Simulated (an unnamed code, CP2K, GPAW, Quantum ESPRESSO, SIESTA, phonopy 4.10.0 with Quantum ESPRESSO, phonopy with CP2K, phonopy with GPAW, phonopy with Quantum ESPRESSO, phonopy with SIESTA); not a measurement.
**TlGe (Pm-3m): frozen phonons in the unit cell**

Is this structure of TlGe (Pm-3m) stable at the zone centre, and do the programs agree?

Main program and level: Quantum ESPRESSO 7.5; DFT PBE, plane waves, GBRV ultrasoft pseudopotentials (first level).

The structure was built from a prototype and need not be the compound's stable phase.

### 1. The starting structure

The structure is cubic, space group Pm-3m (No. 221). The conventional cell has a = 3.573 Å, b = 3.573 Å, c = 3.573 Å, α = 90.00°, β = 90.00°, γ = 90.00°. Ge has 8 Tl at 3.09 Å nearest. Nearest to Tl lie 8 Ge at 3.09 Å. Farther neighbours are not listed.

Structure file:

```cif
data_structure
_symmetry_space_group_name_H-M 'Pm-3m'
_symmetry_Int_Tables_number 221
_cell_length_a 3.5726
_cell_length_b 3.5726
_cell_length_c 3.5726
_cell_angle_alpha 90.000
_cell_angle_beta 90.000
_cell_angle_gamma 90.000
_cell_volume 45.60
loop_
_atom_site_label
_atom_site_type_symbol
_atom_site_symmetry_multiplicity
_atom_site_Wyckoff_symbol
_atom_site_fract_x
_atom_site_fract_y
_atom_site_fract_z
_atom_site_occupancy
Ge1 Ge 1 a 0.00000 0.00000 0.00000 1
Tl1 Tl 1 b 0.50000 0.50000 0.50000 1
```

### 2. A probe with smearing

A cheap run with smearing and empty bands tells whether the crystal has a gap, which sets the smearing width and the k meshes later on.

This step: DFT PBE, scalar-relativistic, plane waves, PAW; PAW set soft_1 (unnamed code).

The input, input.yaml:

```yaml
crystal:
  lattice:
    - [3.57263198, 0.0, 0.0]
    - [0.0, 3.57263198, 0.0]
    - [0.0, 0.0, 3.57263198]
  atoms:
    - { symbol: Ge, position: [0.0, 0.0, 0.0] }
    - { symbol: Tl, position: [0.5, 0.5, 0.5] }
kpoints:
  mp_grid: { grid: [6, 6, 6] }
hamiltonian:
  xc: pbe
  pseudopotentials: { kind: paw, paw: { folder: soft_1 } }
scf:
  occupations: { method: gaussian, width: 0.1 }
output:
  forces: true
  stress: true
  eigenvalues: true
```

Run with:

```sh
$ dft run input.yaml --threads 4 --pin off --max-ram 9216MiB --backend cpu --events-out ev --progress --plain --runs-dir out
```

Numbers of over 12 decimals in the logs are rounded to 6 here.

Output:

```text
Engine: dft, x86_64-unknown-linux-gnu
Pseudopotentials: kind: paw
Pseudopotential: Ge, paw, valence charge 14, recommended cutoff 420 eV (normal), soft_1/Ge.paw
Pseudopotential: Tl, paw, valence charge 13, recommended cutoff 420 eV (normal), soft_1/Tl.paw
Functional definition: PBE
  parameter kappa = 0.804
  parameter beta = 0.066725
  exchange = pbe_x(kappa = kappa, mu = beta*pi^2/3)
  correlation = pbe_c(beta = beta)
Crystal: 2 atoms, lattice volume = 45.600 Å³
Basis set: ecut = 420 eV, 895 PW (Γ), exchange–correlation on 48×48×48 points (8 copies of the dense FFT grid, shifted against one another)
Bands: 18, of which v1, the nominal top of the filled ones, is band 14 counted from 1 (13 counted from 0)
Symmetry: 48 space group operations
Space group: Pm-3m (ITA 221), of the structure as read, at distance tolerance 3.6e-5 Å
k-points: 20 of 216
[...]
E_ewald      = -2675.309493
  E_smearing   = -0.011171  (= −TS)
  E_closure    = -0.000000  (closes the sum)
  Σ components = -15740.529545   (vs F -15740.529545, Δ=0.00e0)
--- Forces (eV/Å), atoms counted from 1 ---
  atom   1  Ge    -0.00000000    -0.00000000    -0.00000000
  atom   2  Tl     0.00000000    -0.00000000    -0.00000000
  max |Σ_I F_I| component: 2.80e-29 eV/Å
--- Stress (GPa, compression-positive) ---
        5.831039       0.000000       0.000000
       -0.000000       5.831039       0.000000
        0.000000       0.000000       5.831039
  P = ⅓ Tr σ = 5.8310 GPa (58.310 kbar)
--- Band table (eV; the first three rows and the last of 20) ---
  k-point 0: bands = [... 10 lower, 0.0721, 9.3373, 11.6169, 11.6169, 11.6169, 17.0900, 17.0900, 21.9902, ... 4 higher]
  k-point 1: bands = [... 10 lower, 0.0752, 7.7328, 12.0192, 12.0192, 12.1696, 17.2218, 18.6387, 20.4023, ... 4 higher]
  k-point 2: bands = [... 10 lower, 0.9938, 5.2296, 13.1183, 13.1183, 13.1341, 16.9432, 17.5602, 18.0284, ... 4 higher]
  k-point 19: bands = [... 10 lower, 4.9161, 8.0697, 10.6461, 10.6461, 10.6461, 11.3385, 11.3385, 11.3385, ... 4 higher]
[key lines of the parts left out:]
SCF converged after 8 iterations
Free energy (F): -15740.529545 eV
Fermi energy:    11.441559 eV
```

Elapsed: 1.6 s, on 4 threads of AMD EPYC (Zen 3), shared host; peak memory 0.34 GiB.

Worked out from the results:

| Item | Value |
| --- | --- |
| pressure | 5.831 GPa |
| volume per atom | 22.80 Å³ |
| gap on the k-mesh | 0 eV |

No gap opens on this mesh, so smearing is kept; the start stands at 5.8 GPa.

### 3. The level's own cell, Quantum ESPRESSO PBE

A level has its own equilibrium cell, which is sought here; levels that aren't relaxed below take the first one's cell. Plane waves with GBRV ultrasoft potentials: the basis doesn't move with the atoms and converges with the cutoff.

This step: DFT PBE, plane waves, GBRV ultrasoft pseudopotentials (Quantum ESPRESSO 7.5).

The input, relax.py:

```python
import os
import numpy as np
from ase.io import read, write
from ase.calculators.espresso import Espresso, EspressoProfile
from ase.constraints import FixSymmetry
from ase.optimize import BFGS
from ase.filters import FrechetCellFilter

def calculator(label):
    return Espresso(profile=EspressoProfile(command='mpirun -n 4 pw.x -nk 4', pseudo_dir=os.path.abspath('pseudo')), directory=label,
                    pseudopotentials={'Ge': 'Ge.upf', 'Tl': 'Tl.upf'}, kpts=(12, 12, 12),
                    input_data=dict(ecutwfc=61.0, ecutrho=366.0, occupations='smearing', smearing='fd', degauss=0.00735, conv_thr=1e-10,
                                    mixing_beta=0.7, electron_maxstep=200, tprnfor=True, tstress=True, disk_io='none'))

atoms = read('POSCAR')
atoms.set_constraint(FixSymmetry(atoms, symprec=1e-3))
atoms.calc = calculator('relax')
opt = BFGS(FrechetCellFilter(atoms), trajectory='relax.traj')
if not opt.run(fmax=0.002, steps=80):
    raise RuntimeError('relaxation not converged')
print('cell', atoms.cell.cellpar().round(4), 'volume per atom', round(atoms.get_volume() / len(atoms), 4))
```

The input, POSCAR:

```
Ge Tl
 1.0000000000000000
     3.5726319800000002    0.0000000000000000    0.0000000000000000
     0.0000000000000000    3.5726319800000002    0.0000000000000000
     0.0000000000000000    0.0000000000000000    3.5726319800000002
 Ge  Tl 
   1   1
Direct
  0.0000000000000000  0.0000000000000000  0.0000000000000000
  0.5000000000000000  0.5000000000000000  0.5000000000000000
```

Run with:

```sh
$ python relax.py
```

Output:

```text
[clock times left out]
Step          Energy          fmax
BFGS:    0    -4878.533232        0.733255
BFGS:    1    -4878.555113        0.597731
BFGS:    2    -4878.604396        0.065252
BFGS:    3    -4878.605550        0.007654
BFGS:    4    -4878.605627        0.000782
cell [ 3.6871  3.6871  3.6871 90.     90.     90.    ] volume per atom 25.0631
```

The steps of the relaxation:

```
step  energy less that of the first step (eV)  volume (Å³)
   1                                   0.0000        45.60
   2                                  -0.0219        46.32
   3                                  -0.0712        49.65
   4                                  -0.0723        50.07
   5                                  -0.0724        50.13
```

```
conventional cell, symmetrised  before  after  change
                         a (Å)   3.573  3.687  +3.2 %
                         b (Å)   3.573  3.687  +3.2 %
                         c (Å)   3.573  3.687  +3.2 %
              volume (Å³/atom)   22.80  25.06  +9.9 %
```

The relaxed structure:

```cif
data_structure
_symmetry_space_group_name_H-M 'P 1'
_symmetry_Int_Tables_number 1
_cell_length_a 3.6871
_cell_length_b 3.6871
_cell_length_c 3.6871
_cell_angle_alpha 90.000
_cell_angle_beta 90.000
_cell_angle_gamma 90.000
_cell_volume 50.13
loop_
_atom_site_label
_atom_site_type_symbol
_atom_site_fract_x
_atom_site_fract_y
_atom_site_fract_z
_atom_site_occupancy
Ge1 Ge 0.00000 0.00000 0.00000 1
Tl2 Tl 0.50000 0.50000 0.50000 1
```

Worked out from the results:

```
volume per atom : 25.06 Å³
```

The cutoff is raised for this step, since the stress converges more slowly than the forces and a low one would shrink the cell.

### 4. Displaced cells, Quantum ESPRESSO PBE (own cell)

At the zone centre all cells move alike, so single atoms of the unit cell are moved, by 0.01 Å along the few directions that symmetry leaves unlike.

The input, forces.py:

```python
import os
import numpy as np
from ase.io import read, write
from ase.calculators.espresso import Espresso, EspressoProfile
from glob import glob

def calculator(label):
    return Espresso(profile=EspressoProfile(command='mpirun -n 4 pw.x -nk 4', pseudo_dir=os.path.abspath('pseudo')), directory=label,
                    pseudopotentials={'Ge': 'Ge.upf', 'Tl': 'Tl.upf'}, kpts=(12, 12, 12),
                    input_data=dict(ecutwfc=45.0, ecutrho=270.0, occupations='smearing', smearing='fd', degauss=0.00735, conv_thr=1e-10,
                                    mixing_beta=0.7, electron_maxstep=200, tprnfor=True, tstress=False, disk_io='none'))

forces = []
for name in sorted(glob('POSCAR-*')):
    atoms = read(name, format='vasp')
    atoms.calc = calculator(name.replace('POSCAR', 'disp'))
    forces.append(atoms.get_forces())
    print(name, 'energy', round(atoms.get_potential_energy(), 6), 'eV  largest force', round(float(abs(forces[-1]).max()), 5), 'eV/A', flush=True)
np.save('forces.npy', np.array(forces))
```

The input, POSCAR:

```
Ge Tl
 1.0000000000000000
     3.6871264000000017    0.0000000000000000    0.0000000000000000
     0.0000000000000000    3.6871264000000017    0.0000000000000000
     0.0000000000000000    0.0000000000000000    3.6871264000000017
 Ge  Tl 
   1   1
Direct
  0.0000000000000000  0.0000000000000000  0.0000000000000000
  0.5000000000000000  0.5000000000000000  0.5000000000000000
```

The input, displace.py:

```python
import phonopy
from phonopy.interface.calculator import read_crystal_structure, write_supercells_with_displacements

cell, info = read_crystal_structure('POSCAR', interface_mode='vasp')
ph = phonopy.Phonopy(cell, supercell_matrix=[1, 1, 1], primitive_matrix='P')
ph.generate_displacements(distance=0.01)
write_supercells_with_displacements('vasp', ph.supercell, ph.supercells_with_displacements)
ph.save('phonopy_disp.yaml')
print(len(ph.supercells_with_displacements), 'displaced supercells of', len(ph.supercell), 'atoms')
```

Run with:

```sh
$ python displace.py
$ python forces.py
```

Output:

```text
POSCAR-001 energy -4878.581309 eV  largest force 0.01331 eV/A
POSCAR-002 energy -4878.581308 eV  largest force 0.01337 eV/A
```

The largest force component is 0.013 eV/Å. The forces are taken at 45 Ry, well under the cutoff of the relaxation, so they carry a larger basis error.

### 5. From forces to phonons, Quantum ESPRESSO PBE (own cell)

Forces over shifts give the constants, symmetry fills in the rest, and the drift of the forces is removed so that the acoustic modes vanish at Γ.

The input, phonons.py:

```python
import numpy as np
import phonopy

ph = phonopy.load('phonopy_disp.yaml', produce_fc=False, is_nac=False)
f = np.load('forces.npy')
ph.forces = f - f.mean(axis=1, keepdims=True)
ph.produce_force_constants()
ph.symmetrize_force_constants()
ph.run_qpoints([[0, 0, 0]])
print('THz', np.round(ph.qpoints.frequencies[0], 3))
ph.set_irreps([0, 0, 0], degeneracy_tolerance=0.05)
ph.show_irreps()
```

Run with:

```sh
$ python phonons.py
```

Output:

```text
THz [-0.     0.     0.     2.466  2.466  2.466]

-------------------------------
  Irreducible representations
-------------------------------
q-point: [0. 0. 0.]
Point group: m-3m
Point group at q-point: m-3m

Original rotation matrices:

     1         2         3         4         5         6
 --------  --------  --------  --------  --------  --------
  1  0  0  -1  0  0   0 -1  0   0  1  0  -1  0  0   1  0  0
  0  1  0   0 -1  0   1  0  0  -1  0  0   0 -1  0   0  1  0
  0  0  1   0  0 -1   0  0  1   0  0 -1   0  0  1   0  0 -1

     7         8         9        10        11        12
 --------  --------  --------  --------  --------  --------
  0  1  0   0 -1  0   1  0  0  -1  0  0   0 -1  0   0  1  0
 -1  0  0   1  0  0   0 -1  0   0  1  0  -1  0  0   1  0  0
  0  0  1   0  0 -1   0  0 -1   0  0  1   0  0 -1   0  0  1

    13        14        15        16        17        18
 --------  --------  --------  --------  --------  --------
 -1  0  0   1  0  0   0  1  0   0 -1  0   0  0  1   0  0 -1
  0  1  0   0 -1  0   1  0  0  -1  0  0   1  0  0  -1  0  0
  0  0 -1   0  0  1   0  0 -1   0  0  1   0  1  0   0 -1  0

    19        20        21        22        23        24
 --------  --------  --------  --------  --------  --------
  0  0  1   0  0 -1   0  0  1   0  0 -1   0  0  1   0  0 -1
  0 -1  0   0  1  0  -1  0  0   1  0  0   0  1  0   0 -1  0
  1  0  0  -1  0  0   0 -1  0   0  1  0  -1  0  0   1  0  0

    25        26        27        28        29        30
 --------  --------  --------  --------  --------  --------
  0  0 -1   0  0  1   0  0 -1   0  0  1   0  0 -1   0  0  1
  1  0  0  -1  0  0   0 -1  0   0  1  0  -1  0  0   1  0  0
  0 -1  0   0  1  0  -1  0  0   1  0  0   0  1  0   0 -1  0

    31        32        33        34        35        36
 --------  --------  --------  --------  --------  --------
  0  0 -1   0  0  1   0  1  0   0 -1  0   1  0  0  -1  0  0
[...]
37        38        39        40        41        42
 --------  --------  --------  --------  --------  --------
[...]
43        44        45        46        47        48
 --------  --------  --------  --------  --------  --------
[...]
Transformation matrix:

 1.000  0.000  0.000
 0.000  1.000  0.000
 0.000  0.000  1.000

Rotation matrices after transformation matrix:

     E         i        C4        S4       C4^2       sgh
 --------  --------  --------  --------  --------  --------
[...]
C4        S4       C4^2       sgh       C2        sgd
 --------  --------  --------  --------  --------  --------
[...]
C4^2       sgh       C2        sgd       C3        S6
 --------  --------  --------  --------  --------  --------
[...]
C2        sgd       C3        S6        C4        S4
 --------  --------  --------  --------  --------  --------
[...]
C3        S6        C2        sgd       C3        S6
 --------  --------  --------  --------  --------  --------
[...]
C4        S4        C3        S6        C4        S4
 --------  --------  --------  --------  --------  --------
[...]
0  1  0   0 -1  0   0  0  1   0  0 -1   0  0  1   0  0 -1
  1  0  0  -1  0  0   1  0  0  -1  0  0   0 -1  0   0  1  0

    C3        S6        C2        sgd       C3        S6
 --------  --------  --------  --------  --------  --------
  0 -1  0   0  1  0  -1  0  0   1  0  0   0 -1  0   0  1  0
  0  0  1   0  0 -1   0  0  1   0  0 -1   0  0 -1   0  0  1
 -1  0  0   1  0  0   0  1  0   0 -1  0   1  0  0  -1  0  0

    C2        sgd       C3        S6        C4        S4
 --------  --------  --------  --------  --------  --------
 -1  0  0   1  0  0   0  1  0   0 -1  0   1  0  0  -1  0  0
  0  0 -1   0  0  1   0  0 -1   0  0  1   0  0 -1   0  0  1
  0 -1  0   0  1  0  -1  0  0   1  0  0   0  1  0   0 -1  0

Character table:

  1 (  -0.000): T1u
    ( 3,   0.0) ( 3, 180.0) ( 1,   0.0) ( 1, 180.0) ( 1, 180.0) ( 1,   0.0)
    ( 1,   0.0) ( 1, 180.0) ( 1, 180.0) ( 1,   0.0) ( 1, 180.0) ( 1,   0.0)
    ( 1, 180.0) ( 1,   0.0) ( 1, 180.0) ( 1,   0.0) ( 0,   0.0) ( 0,   0.0)
    ( 1, 180.0) ( 1,   0.0) ( 0,   0.0) ( 0,   0.0) ( 1,   0.0) ( 1, 180.0)
    ( 0,   0.0) ( 0,   0.0) ( 1, 180.0) ( 1,   0.0) ( 0,   0.0) ( 0,   0.0)
    ( 1,   0.0) ( 1, 180.0) ( 0,   0.0) ( 0,   0.0) ( 1,   0.0) ( 1, 180.0)
    ( 0,   0.0) ( 0,   0.0) ( 1, 180.0) ( 1,   0.0) ( 0,   0.0) ( 0,   0.0)
    ( 1, 180.0) ( 1,   0.0) ( 0,   0.0) ( 0,   0.0) ( 1,   0.0) ( 1, 180.0)

  4 (   2.466): T1u
    ( 3,   0.0) ( 3, 180.0) ( 1,   0.0) ( 1, 180.0) ( 1, 180.0) ( 1,   0.0)
    ( 1,   0.0) ( 1, 180.0) ( 1, 180.0) ( 1,   0.0) ( 1, 180.0) ( 1,   0.0)
    ( 1, 180.0) ( 1,   0.0) ( 1, 180.0) ( 1,   0.0) ( 0,   0.0) ( 0,   0.0)
    ( 1, 180.0) ( 1,   0.0) ( 0,   0.0) ( 0,   0.0) ( 1,   0.0) ( 1, 180.0)
    ( 0,   0.0) ( 0,   0.0) ( 1, 180.0) ( 1,   0.0) ( 0,   0.0) ( 0,   0.0)
    ( 1,   0.0) ( 1, 180.0) ( 0,   0.0) ( 0,   0.0) ( 1,   0.0) ( 1, 180.0)
    ( 0,   0.0) ( 0,   0.0) ( 1, 180.0) ( 1,   0.0) ( 0,   0.0) ( 0,   0.0)
    ( 1, 180.0) ( 1,   0.0) ( 0,   0.0) ( 0,   0.0) ( 1,   0.0) ( 1, 180.0)
```

Numbers from this step:

- highest optical zone-centre mode (no LO-TO term): 82.27 cm⁻¹
- lowest optical zone-centre mode: 82.27 cm⁻¹

No LO-TO term; unit eigenvectors of the mass-weighted matrix. The modes at Γ (shares of kinetic energy by element, %):

```
mode  frequency (cm⁻¹)  symmetry  Ge %  Tl %
   1               0.0       T1u    26    74
   2               0.0       T1u    26    74
   3               0.0       T1u    26    74
   4              82.3       T1u    74    26
   5              82.3       T1u    74    26
   6              82.3       T1u    74    26
```

Displacements in mode 4 (82.3 cm⁻¹), the largest set to 1:
```
Ge1  0.00  0.00  1.00
Tl2  0.00  0.00 -0.36
```

The lowest optical mode at Γ lies at 82 cm⁻¹.

### 6. The level's own cell, CP2K PBE DZVP-MOLOPT-SR-GTH

A level has its own equilibrium cell, which is sought here; levels that aren't relaxed below take the first one's cell. Gaussian orbitals (DZVP-MOLOPT-SR-GTH) carry the states and a plane-wave grid the density; both limit the forces.

This step: DFT PBE, Gaussian and plane waves, DZVP-MOLOPT-SR-GTH basis, GTH pseudopotentials (CP2K 2026.2).

The input, relax.py:

```python
import os
import numpy as np
from ase.io import read, write
from ase.units import Rydberg
from ase.calculators.cp2k import CP2K
from ase.constraints import FixSymmetry
from ase.optimize import BFGS
from ase.filters import FrechetCellFilter

INP = '''&FORCE_EVAL
 &DFT
  &XC
   &XC_FUNCTIONAL PBE
   &END
  &END
  &MGRID
   REL_CUTOFF 60
  &END
  &QS
   EPS_DEFAULT 1E-12
  &END
  &KPOINTS
   SCHEME MONKHORST-PACK 12 12 12
   GAMMA_CENTERED T
  &END
  &SCF
   EPS_SCF 2E-8
   SCF_GUESS ATOMIC
   ADDED_MOS 8
   &DIAGONALIZATION
   &END
   &MIXING
    METHOD BROYDEN_MIXING
    ALPHA 0.2
    NBUFFER 10
   &END
   &SMEAR
    METHOD FERMI_DIRAC
    ELECTRONIC_TEMPERATURE 1160
   &END
  &END
 &END
&END'''

def calculator(label):
    return CP2K(command='mpirun -n 4 cp2k.psmp -s', label=label, xc=None, basis_set='DZVP-MOLOPT-SR-GTH', basis_set_file='BASIS_MOLOPT',
                potential_file='GTH_POTENTIALS', pseudo_potential='GTH-PBE', cutoff=800 * Rydberg, max_scf=200,
                stress_tensor=True, print_level='MEDIUM', inp=INP)

atoms = read('POSCAR')
atoms.set_constraint(FixSymmetry(atoms, symprec=1e-3))
atoms.calc = calculator('relax')
opt = BFGS(FrechetCellFilter(atoms), trajectory='relax.traj')
if not opt.run(fmax=0.002, steps=80):
    raise RuntimeError('relaxation not converged')
print('cell', atoms.cell.cellpar().round(4), 'volume per atom', round(atoms.get_volume() / len(atoms), 4))
```

POSCAR is that of step 4.

Run with:

```sh
$ python relax.py
```

Output:

```text
[clock times left out]
Step          Energy          fmax
BFGS:    0    -1464.364102        0.214225
BFGS:    1    -1464.365920        0.181785
BFGS:    2    -1464.370727        0.007077
BFGS:    3    -1464.370735        0.000249
cell [ 3.7259  3.7259  3.7259 90.     90.     90.    ] volume per atom 25.8614
```

The steps of the relaxation:

```
step  energy less that of the first step (eV)  volume (Å³)
   1                                   0.0000        50.13
   2                                  -0.0018        50.36
   3                                  -0.0066        51.67
   4                                  -0.0066        51.72
```

```
conventional cell, symmetrised  before  after  change
                         a (Å)   3.687  3.726  +1.1 %
                         b (Å)   3.687  3.726  +1.1 %
                         c (Å)   3.687  3.726  +1.1 %
              volume (Å³/atom)   25.06  25.86  +3.2 %
```

Final coordinates:

```
CELL_PARAMETERS angstrom
3.72587 0.00000 0.00000
0.00000 3.72587 0.00000
0.00000 0.00000 3.72587
ATOMIC_POSITIONS crystal
Ge 0.00000 0.00000 0.00000
Tl 0.50000 0.50000 0.50000
```

Numbers from this step:

| Item | Value |
| --- | --- |
| volume per atom | 25.86 Å³ |

Its volume is 3.2 % above that of the first level.

(Continued in part 2 of 2.)

[Host names and launcher messages were left out of these logs when they were recorded.]

[Logs are printed without paths, hosts, clocks, repeated set-up lines and the standing remarks that a program may print on its own settings, such as how far it seeks lower states.]

[Hosts, paths, dates, database ids (printed as entryN), source tags and the programs' standing remarks are cut or masked in the printed files.]
